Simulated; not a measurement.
# 2H-WSe2 on Zr(0001): work function and capacitance, part 2 of 6

Wanted: Δφ, ε and EOT of 2H-WSe2 on Zr(0001).

Plane-wave DFT, PBEsol-D3(BJ), built-in PAW.

So far, work function, upper face (eV): step 2 (the bare metal) 4.13.

## (3) Film on the metal, relaxed, 7 atoms, units 1

System of this step: 1 unit of 2H-WSe2 on Zr(0001). The cell holds 7 atoms: 4 Zr, 2 Se and 1 W. Cell: a = 3.320 Å, b = 3.320 Å, c = 32.391 Å, α = 90.0°, β = 90.0°, γ = 120.0°. Regions: metal, 4 atoms (4 Zr); film, 3 atoms (2 Se and 1 W). Vacuum lies along c.

The structure is relaxed first, because levels and dipoles at a surface follow the positions of the outer atoms.

The input, input.yaml:

```yaml
crystal:
  lattice:
    - [3.32, 0.0, 0.0]
    - [-1.66, 2.8752043406, 0.0]
    - [0.0, 0.0, 32.3905940411]
  atoms:
    - { symbol: Zr, position: [0.33333333, 0.66666667, 0.2778584421] }
    - { symbol: Zr, position: [0.0, 0.0, 0.3555584281] }
    - { symbol: Zr, position: [0.33333333, 0.66666667, 0.4332584141] }
    - { symbol: Zr, position: [0.0, 0.0, 0.5109584] }
    - { symbol: Se, position: [0.3333333333, 0.6666666667, 0.6066651968] }
    - { symbol: W, position: [3.3e-09, 0.9999999967, 0.6644033773] }
    - { symbol: Se, position: [0.3333333333, 0.6666666667, 0.7221415579] }
kpoints:
  mp_grid: { grid: [12, 12, 1] }
hamiltonian:
  xc: pbesol
  dispersion: d3bj
scf:
  occupations: { method: fermi_dirac, width: 0.1 }
  convergence: { dr2_threshold: 1.0e-09 }
efield:
  axis: 3
  dipole_correction: true
  ramp_position: 0.97
  ramp_width: 0.06
relax:
  f_tol: 0.005
  max_steps: 90
  constraints: [{ sites: [0, 1] }]
output:
  write_potential: true
  write_density: true
  volumetric_format: npy
```

Run with:

```console
dft run input.yaml --threads 4 --pin off --max-ram 12288MiB --backend cpu --events-out ev --progress --plain --runs-dir out
```

Numbers of over 12 decimals in the logs are rounded to 6 here.

What it wrote:

```text
[...]
Crystal: 7 atoms, lattice volume = 309.190 Å³
Basis set: ecut = 420 eV, 6133 PW (Γ), exchange–correlation on 48×48×450 points (8 copies of the dense FFT grid, shifted against one another)
Bands: 57, of which v1, the nominal top of the filled ones, is band 47 counted from 1 (46 counted from 0)
Symmetry: 6 space group operations
[...]
k-points: 19 of 144 (time reversal used)
[...]
SCF iter   1: F=—  HF=-37621.645957 eV  |F-HF|=—  |Δ(HF+E_count)|=         —  Δρ=4.90e-3  dr2=1.14e0  ethr=1.77e-3  p=-0.016 e·Å  D=-9.19e-3 V/Å  ΔV_dip=0.30 eV  dr2_dipole=5.64e-3  V_vac-E_F(+/−)=4.26/3.96 eV  ⟨swp⟩=7.6  Hψ=4165  notcnv=0
[...]
SCF iter  12: F=-37621.619062 eV  HF=-37621.619062 eV  |F-HF|=1.53e-10  |Δ(HF+E_count)|=   4.21e-9  Δρ=2.27e-7  dr2=7.52e-10  ethr=1.06e-12  p=-0.008 e·Å  D=-4.55e-3 V/Å  ΔV_dip=0.15 eV  dr2_dipole=1.41e-11  V_vac-E_F(+/−)=4.34/4.19 eV  ⟨swp⟩=8.8  Hψ=6523  notcnv=0
SCF 1 converged in 12 iterations: F = -37621.619062 eV  dr2 = 7.52e-10
[...]
relax step   1: F+E_penalty+E_count = -37621.61906227 eV  Δ(F+E_penalty+E_count) = +0.000e0 eV  max|allowed force component| = 2.838e0 eV/Å  Δτ_max = 0.0000 Å  (12 SCF iters, accepted)
[...]
SCF iter  12: F=-37622.151792 eV  HF=-37622.151792 eV  |F-HF|=8.73e-11  |Δ(HF+E_count)|=  5.68e-10  Δρ=8.74e-8  dr2=7.80e-11  ethr=1.06e-12  p=-0.002 e·Å  D=-1.07e-3 V/Å  ΔV_dip=0.03 eV  dr2_dipole=1.77e-11  V_vac-E_F(+/−)=4.23/4.19 eV  ⟨swp⟩=6.6  Hψ=5985  notcnv=0
SCF 2 converged in 12 iterations: F = -37622.151792 eV  dr2 = 7.80e-11
[...]
relax step   2: F+E_penalty+E_count = -37622.15179173 eV  Δ(F+E_penalty+E_count) = -5.327e-1 eV  max|allowed force component| = 7.222e-1 eV/Å  Δτ_max = 0.1949 Å  (12 SCF iters, accepted)
[...]
SCF iter  11: F=-37622.303880 eV  HF=-37622.303880 eV  |F-HF|=4.73e-10  |Δ(HF+E_count)|=   1.82e-9  Δρ=2.04e-7  dr2=3.48e-10  ethr=1.06e-12  p=0.004 e·Å  D=2.47e-3 V/Å  ΔV_dip=-0.08 eV  dr2_dipole=7.24e-12  V_vac-E_F(+/−)=4.11/4.19 eV  ⟨swp⟩=8.4  Hψ=6224  notcnv=0
SCF 3 converged in 11 iterations: F = -37622.303880 eV  dr2 = 3.48e-10
relax step   3: F+E_penalty+E_count = -37622.30387955 eV  Δ(F+E_penalty+E_count) = -1.521e-1 eV  max|allowed force component| = 2.295e-1 eV/Å  Δτ_max = 0.1944 Å  (11 SCF iters, accepted)
[... from here on, the SCF cycles and remarks between the steps are left out ...]
relax step   4: F+E_penalty+E_count = -37622.45624742 eV  Δ(F+E_penalty+E_count) = -1.524e-1 eV  max|allowed force component| = 5.153e-1 eV/Å  Δτ_max = 0.1955 Å  (10 SCF iters, accepted)
relax step   5: F+E_penalty+E_count = -37622.64846563 eV  Δ(F+E_penalty+E_count) = -1.922e-1 eV  max|allowed force component| = 6.654e-1 eV/Å  Δτ_max = 0.1951 Å  (11 SCF iters, accepted)
relax step   6: F+E_penalty+E_count = -37622.85188809 eV  Δ(F+E_penalty+E_count) = -2.034e-1 eV  max|allowed force component| = 5.896e-1 eV/Å  Δτ_max = 0.1912 Å  (10 SCF iters, accepted)
relax step   7: F+E_penalty+E_count = -37622.99838103 eV  Δ(F+E_penalty+E_count) = -1.465e-1 eV  max|allowed force component| = 3.556e-1 eV/Å  Δτ_max = 0.1949 Å  (10 SCF iters, accepted)
relax step   8: F+E_penalty+E_count = -37623.11376442 eV  Δ(F+E_penalty+E_count) = -1.154e-1 eV  max|allowed force component| = 3.198e-1 eV/Å  Δτ_max = 0.1967 Å  (11 SCF iters, accepted)
relax step   9: F+E_penalty+E_count = -37623.20003682 eV  Δ(F+E_penalty+E_count) = -8.627e-2 eV  max|allowed force component| = 2.099e-1 eV/Å  Δτ_max = 0.2000 Å  (11 SCF iters, accepted)
relax step  10: F+E_penalty+E_count = -37623.23484257 eV  Δ(F+E_penalty+E_count) = -3.481e-2 eV  max|allowed force component| = 4.350e-2 eV/Å  Δτ_max = 0.1944 Å  (10 SCF iters, accepted)
relax step  11: F+E_penalty+E_count = -37623.23573272 eV  Δ(F+E_penalty+E_count) = -8.902e-4 eV  max|allowed force component| = 2.602e-2 eV/Å  Δτ_max = 0.0320 Å  (9 SCF iters, accepted)
SCF iter   1: F=—  HF=-37623.236290 eV  |F-HF|=—  |Δ(HF+E_count)|=         —  Δρ=2.86e-4  dr2=6.95e-3  ethr=9.48e-6  p=0.009 e·Å  D=5.40e-3 V/Å  ΔV_dip=-0.17 eV  dr2_dipole=1.84e-3  V_vac-E_F(+/−)=4.02/4.20 eV  ⟨swp⟩=2.0  Hψ=1686  notcnv=0
[...]
SCF iter   8: F=-37623.235846 eV  HF=-37623.235846 eV  |F-HF|=6.11e-10  |Δ(HF+E_count)|=   2.64e-9  Δρ=1.21e-7  dr2=8.95e-11  ethr=1.06e-12  p=0.009 e·Å  D=5.42e-3 V/Å  ΔV_dip=-0.18 eV  dr2_dipole=3.62e-12  V_vac-E_F(+/−)=4.02/4.20 eV  ⟨swp⟩=8.5  Hψ=6338  notcnv=0
SCF 12 converged in 8 iterations: F = -37623.235846 eV  dr2 = 8.95e-11
relax step  12: F+E_penalty+E_count = -37623.23584620 eV  Δ(F+E_penalty+E_count) = -1.135e-4 eV  max|allowed force component| = 7.617e-4 eV/Å  Δτ_max = 0.0043 Å  (8 SCF iters, accepted)
NSCF: frozen V_eff on 19 k-points
[...]
SCF converged after 8 iterations
Free energy (F): -37623.235846 eV
[...]
Internal energy: -37623.001829 eV  (E = F + TS)
E sigma→0 (E₀):  -37623.118838 eV
Entropy (-TS):   -0.234017 eV (-33.431 meV/atom)
Fermi energy:    4.876731 eV
Dipole field:    D = 0.005419 V/Å  (p = 0.009259 e·Å, saw-weighted, corrected)
Work function:   Φ+ = 4.0242 eV   Φ− = 4.1997 eV
[...]
--- Forces (eV/Å), atoms counted from 1 ---
  atom   1  Zr     0.00000000     0.00000000     0.79530990
  atom   2  Zr    -0.00000000    -0.00000000    -0.79449858
  atom   3  Zr    -0.00000000     0.00000000    -0.00061430
  atom   4  Zr     0.00000000    -0.00000000    -0.00076173
  atom   5  Se     0.00000000    -0.00000000     0.00025719
  atom   6  W      0.00000000    -0.00000000     0.00013177
  atom   7  Se     0.00000000    -0.00000000     0.00017281
  max |Σ_I F_I| component: 2.94e-6 eV/Å
--- Band table (eV; the first three rows and the last of 19) ---
  k-point 0: bands = [... 43 lower, 4.6440, 4.6440, 4.8857, 5.4695, 5.4695, 5.5258, 5.6118, 5.6118, ... 6 higher]
  k-point 1: bands = [... 43 lower, 4.6503, 4.7322, 4.8361, 5.2803, 5.3341, 5.4518, 5.5711, 5.7302, ... 6 higher]
  k-point 2: bands = [... 43 lower, 4.3522, 4.5937, 4.7933, 4.8909, 4.9736, 5.2685, 5.5324, 5.7501, ... 6 higher]
  k-point 18: bands = [... 43 lower, 3.6953, 4.0917, 4.2617, 4.8816, 4.9356, 4.9955, 5.0044, 5.1924, ... 6 higher]
--- Relaxed structure (12 steps of the walk, 12 accepted, 0 SCFs on fresh bases) ---
  F+E_penalty+E_count = -37623.23584620 eV   max|allowed force component| = 7.617e-4 eV/Å
  atoms:
    - { symbol: Zr, position: [0.333333, 0.666667, 0.2778584421] }
    - { symbol: Zr, position: [2.4005375912354136e-17, 6.344131563378176e-17, 0.3555584281] }
    - { symbol: Zr, position: [0.333333, 0.666667, 0.431528] }
    - { symbol: Zr, position: [1.520333176164014e-17, 6.344131563378173e-17, 0.506083] }
    - { symbol: Se, position: [0.333333, 0.666667, 0.565073] }
    - { symbol: W, position: [0.0, 1.000000, 0.618556] }
    - { symbol: Se, position: [0.333333, 0.666667, 0.669015] }
```

The job ended after 2.1 min (4 threads of Arm Neoverse V1, shared host; peak memory 0.84 GiB; 8.1 min of CPU time).

Relaxation path:

```csv
step,energy less that of the first step (eV),largest force component (eV/Å)
1,0.0000,2.8380
2,-0.5327,0.7222
3,-0.6848,0.2295
4,-0.8372,0.5153
5,-1.0294,0.6654
6,-1.2328,0.5896
7,-1.3793,0.3556
8,-1.4947,0.3198
9,-1.5810,0.2099
10,-1.6158,0.0435
11,-1.6167,0.0260
12,-1.6168,0.0008
```

The run keeps the 6 symmetry operations that it works with, so distortions that break them were not tested.

The atoms that moved most (Å):

```csv
atom,dx,dy,dz,length
Se7,0.000,0.000,-1.721,1.721
W6,0.000,0.000,-1.485,1.485
Se5,0.000,0.000,-1.347,1.347
Zr4,0.000,0.000,-0.158,0.158
Zr3,0.000,0.000,-0.056,0.056
```

This step gave:

- energy at zero smearing: -37623.1188 eV
- work function, upper face: 4.024 eV
- work function, lower face: 4.200 eV
- dipole along the normal: 0.009259 e·Å
- step between the vacuum levels: -0.1755 eV

Running mean over 2.517 and then 6.84 Å of the planar mean; the ramp of the sawtooth is left out. Electron's electrostatic potential energy less the Fermi level against z:

```csv
z (Å),electron's electrostatic potential energy less the Fermi level (eV)
3.5,4.08
4.0,3.88
4.5,3.43
5.0,2.70
5.5,1.84
6.0,0.942
6.5,0.0543
7.0,-0.826
7.5,-1.70
8.0,-2.58
8.5,-3.47
9.0,-4.37
9.5,-5.28
10.0,-6.15
10.5,-6.94
11.0,-7.55
11.5,-7.92
12.0,-8.06
12.5,-8.11
13.0,-8.14
13.5,-8.24
14.0,-8.35
14.5,-8.36
15.0,-8.26
15.5,-8.26
16.0,-8.38
16.5,-8.55
17.0,-8.73
17.5,-8.90
18.0,-8.93
18.5,-8.69
19.0,-8.25
19.5,-7.66
20.0,-6.91
20.5,-5.99
21.0,-5.05
21.5,-4.22
22.0,-3.44
22.5,-2.51
23.0,-1.47
23.5,-0.392
24.0,0.680
24.5,1.70
25.0,2.54
25.5,3.14
26.0,3.56
26.5,3.84
27.0,3.97
27.5,4.01
28.0,4.02
28.5,4.03
29.0,4.03
```

The relaxation took 12 steps and lowered the energy by 1.6 eV; the largest force on the free atoms ends at 7.6e-4 eV/Å.

The work function is now 4.02 eV, -0.11 eV from the bare metal.

## (4) Atoms held, 7 atoms, units 1, field 0.1 V/Å

A sawtooth potential applies the field, turning back in the middle of the vacuum. With the dipole correction the typed value is the field outside the slab. The induced dipole is small, so the SCF threshold is tight.

The input, input.yaml:

```yaml
crystal:
  lattice:
    - [3.32, 0.0, 0.0]
    - [-1.66, 2.8752043406, 0.0]
    - [0.0, 0.0, 32.3905940411]
  atoms:
    - { symbol: Zr, position: [0.3333333333, 0.6666666667, 0.2778584421] }
    - { symbol: Zr, position: [0.0, 0.0, 0.3555584281] }
    - { symbol: Zr, position: [0.3333333333, 0.6666666667, 0.4315278527] }
    - { symbol: Zr, position: [0.0, 0.0, 0.5060826241] }
    - { symbol: Se, position: [0.3333333333, 0.6666666667, 0.5650728176] }
    - { symbol: W, position: [0.0, 1.0, 0.6185561358] }
    - { symbol: Se, position: [0.3333333333, 0.6666666667, 0.6690151769] }
kpoints:
  mp_grid: { grid: [12, 12, 1] }
hamiltonian:
  xc: pbesol
  dispersion: d3bj
scf:
  occupations: { method: fermi_dirac, width: 0.1 }
  convergence: { dr2_threshold: 1.0e-10 }
efield:
  axis: 3
  dipole_correction: true
  ramp_position: 0.9129
  ramp_width: 0.1041
  amplitude: 0.1
output:
  write_potential: true
  write_density: true
  volumetric_format: npy
```

What it wrote:

```text
[...]
Crystal: 7 atoms, lattice volume = 309.190 Å³
Basis set: ecut = 420 eV, 6133 PW (Γ)
Bands: 57, of which v1, the nominal top of the filled ones, is band 47 counted from 1 (46 counted from 0)
Symmetry: 6 space group operations
[...]
k-points: 19 of 144 (time reversal used)
[...]
SCF iter   1: F=—  HF=-37627.087003 eV  |F-HF|=—  |Δ(HF+E_count)|=         —  Δρ=3.63e-2  dr2=1.14e2  ethr=3.10e-3  p=0.083 e·Å  D=4.84e-2 V/Å  ΔV_dip=-1.57 eV  dr2_dipole=5.76e0  V_vac-E_F(+/−)=7.88/6.61 eV  ⟨swp⟩=8.7  Hψ=4696  notcnv=0
[...]
SCF iter  15: F=-37623.241081 eV  HF=-37623.241081 eV  |F-HF|=5.09e-11  |Δ(HF+E_count)|=  6.55e-11  Δρ=6.01e-8  dr2=1.95e-11  ethr=1.00e-12  p=0.095 e·Å  D=5.54e-2 V/Å  ΔV_dip=-1.80 eV  dr2_dipole=1.43e-12  V_vac-E_F(+/−)=4.64/3.60 eV  ⟨swp⟩=7.4  Hψ=2959  notcnv=0
SCF 1 converged in 15 iterations: F = -37623.241081 eV  dr2 = 1.95e-11
[...]
SCF converged after 15 iterations
Free energy (F): -37623.241081 eV
[...]
Internal energy: -37623.007272 eV  (E = F + TS)
E sigma→0 (E₀):  -37623.124177 eV
Entropy (-TS):   -0.233809 eV (-33.401 meV/atom)
Fermi energy:    4.849158 eV
Dipole field:    D = 0.055446 V/Å  (p = 0.094740 e·Å, saw-weighted, corrected)
Work function:   not extracted (applied field tilts the vacuum); planar V_es + V_field profile in the machine report
[...]
--- Band table (eV; the first three rows and the last of 19) ---
  k-point 0: bands = [... 43 lower, 4.6178, 4.6178, 4.8396, 5.4419, 5.4419, 5.4988, 5.5849, 5.5849, ... 6 higher]
  k-point 1: bands = [... 43 lower, 4.6219, 4.7062, 4.7979, 5.2532, 5.3017, 5.4244, 5.5435, 5.7033, ... 6 higher]
  k-point 2: bands = [... 43 lower, 4.3237, 4.5638, 4.7652, 4.8654, 4.9440, 5.2376, 5.5071, 5.7226, ... 6 higher]
  k-point 18: bands = [... 43 lower, 3.6677, 4.0642, 4.2342, 4.8585, 4.9090, 4.9678, 4.9783, 5.1685, ... 6 higher]
```

Run time: 18 s. Hardware: 4 threads; peak memory 0.89 GiB; 69 s of CPU time.

This step gave:

```
energy at zero smearing : -37623.1242 eV
dipole along the normal : 0.09474 e·Å
```

The dipole is 0.0947 e·Å.

## (5) Atoms held, 7 atoms, units 1, field -0.1 V/Å

Edit input.yaml of step 4 so:

```diff
@@ -26,3 +26,3 @@
   ramp_width: 0.1041
-  amplitude: 0.1
+  amplitude: -0.1
 output:
```

What it wrote:

```text
[...]
Crystal: 7 atoms, lattice volume = 309.190 Å³
Basis set: ecut = 420 eV, 6133 PW (Γ)
Bands: 57, of which v1, the nominal top of the filled ones, is band 47 counted from 1 (46 counted from 0)
Symmetry: 6 space group operations
[...]
k-points: 19 of 144 (time reversal used)
[...]
SCF iter   1: F=—  HF=-37627.117977 eV  |F-HF|=—  |Δ(HF+E_count)|=         —  Δρ=3.63e-2  dr2=1.14e2  ethr=3.10e-3  p=-0.083 e·Å  D=-4.85e-2 V/Å  ΔV_dip=1.57 eV  dr2_dipole=5.68e0  V_vac-E_F(+/−)=6.60/7.89 eV  ⟨swp⟩=8.7  Hψ=4669  notcnv=0
[...]
SCF iter  15: F=-37623.239223 eV  HF=-37623.239223 eV  |F-HF|=1.24e-10  |Δ(HF+E_count)|=  5.82e-11  Δρ=4.14e-8  dr2=1.26e-11  ethr=1.00e-12  p=-0.076 e·Å  D=-4.45e-2 V/Å  ΔV_dip=1.44 eV  dr2_dipole=9.27e-15  V_vac-E_F(+/−)=3.34/4.76 eV  ⟨swp⟩=3.0  Hψ=2148  notcnv=0
SCF 1 converged in 15 iterations: F = -37623.239223 eV  dr2 = 1.26e-11
[...]
SCF converged after 15 iterations
Free energy (F): -37623.239223 eV
[...]
Internal energy: -37623.005035 eV  (E = F + TS)
E sigma→0 (E₀):  -37623.122129 eV
Entropy (-TS):   -0.234188 eV (-33.455 meV/atom)
Fermi energy:    4.890614 eV
Dipole field:    D = -0.044514 V/Å  (p = -0.076061 e·Å, saw-weighted, corrected)
Work function:   not extracted (applied field tilts the vacuum); planar V_es + V_field profile in the machine report
[...]
--- Band table (eV; the first three rows and the last of 19) ---
  k-point 0: bands = [... 43 lower, 4.6565, 4.6565, 4.9180, 5.4835, 5.4835, 5.5390, 5.6248, 5.6248, ... 6 higher]
  k-point 1: bands = [... 43 lower, 4.6648, 4.7446, 4.8606, 5.2936, 5.3529, 5.4656, 5.5850, 5.7433, ... 6 higher]
  k-point 2: bands = [... 43 lower, 4.3669, 4.6099, 4.8076, 4.9028, 4.9895, 5.2858, 5.5438, 5.7640, ... 6 higher]
  k-point 18: bands = [... 43 lower, 3.7091, 4.1056, 4.2755, 4.8909, 4.9485, 5.0094, 5.0169, 5.2027, ... 6 higher]
```

The job ended after 18 s (4 threads; peak memory 0.89 GiB; 71 s of CPU time).

Numbers from this step:

```
energy at zero smearing : -37623.1221 eV
dipole along the normal : -0.07606 e·Å
```

The dipole is -0.0761 e·Å.

## (6) Response with the atoms held, 7 atoms, units 1

This step: plane-wave DFT, PBEsol-D3(BJ), built-in PAW; a film on a metal in a field, atoms held.

The two fields give this film's response with the atoms held: the electronic part.

Numbers from this step:

- equivalent conductor thickness p/(ε₀AE): 16.19 Å
- distance between the outer atoms: 12.67 Å
- vacuum-equivalent thickness: -1.095 Å
- film thickness: 5.277 Å

Local field over the applied field, running mean. From the potentials at -0.1 and 0.1 V/Å; running mean over 2.517 and then 6.84 Å. The local field over applied field by z:

```csv
z (Å),local field over applied field
5,0.729
6,0.586
7,0.439
8,0.294
9,0.158
10,0.0509
11,-2.4e-4
12,-0.00674
13,-0.00112
14,-1.3e-5
15,0.00188
16,0.00401
17,0.00710
18,0.0153
19,0.0464
20,0.124
21,0.246
22,0.387
23,0.530
24,0.672
25,0.805
26,0.744
```

Electrons, planar mean, per unit field. Induced electron density against z:

z (Å), induced electron density (e/Å³ per V/Å) and a bar from the least value:
```
        5    0.00027 ###############
        6    0.00128 ####################
        7    0.00350 ##############################
        8    0.00133 ####################
        9   -0.00064 ###########
       10    0.00025 ###############
       11   -0.00015 ##############
       12    0.00003 ##############
       13   -0.00006 ##############
       14    0.00014 ###############
       15   -0.00006 ##############
       16    0.00004 ##############
       17   -0.00018 #############
       18   -0.00005 ##############
       19    0.00012 ###############
       20   -0.00088 ##########
       21    0.00010 ###############
       22   -0.00108 #########
       23   -0.00317 
       24   -0.00071 ###########
       25   -0.00010 ##############
       26   -0.00001 ##############
```

By hand: between -0.1 and 0.1 V/Å the dipole changes by 0.1708 e·Å, a slope of 0.8540 e·Å²/V. A perfect conductor of thickness t has p = ε₀AEt, so t = 180.95 × 0.8540 / 9.546 = 16.19 Å (e/ε₀ = 180.95 V·Å, A in Å²).

From the metal's top layer to the film's top atom it is 5.3 Å, gap included. Seen from far outside, the potential is that of a bare conductor whose surface lies 1.10 Å over the top atom: the vacuum-equivalent thickness, -1.10 Å.

(Part 2 of 6 ends here.)

[Logs are printed without paths, hosts, clocks, repeated set-up lines and the standing remarks that a program may print on its own settings, such as how far it seeks lower states.]

[Hosts, paths, dates, database ids (printed as entryN), source tags and the programs' standing remarks are cut or masked in the printed files.]

[Maps of the electrostatic potential energy from the program leave out the sawtooth potential of an applied field or a dipole correction, so their vacuum need not be flat; planar profiles and work functions include it.]
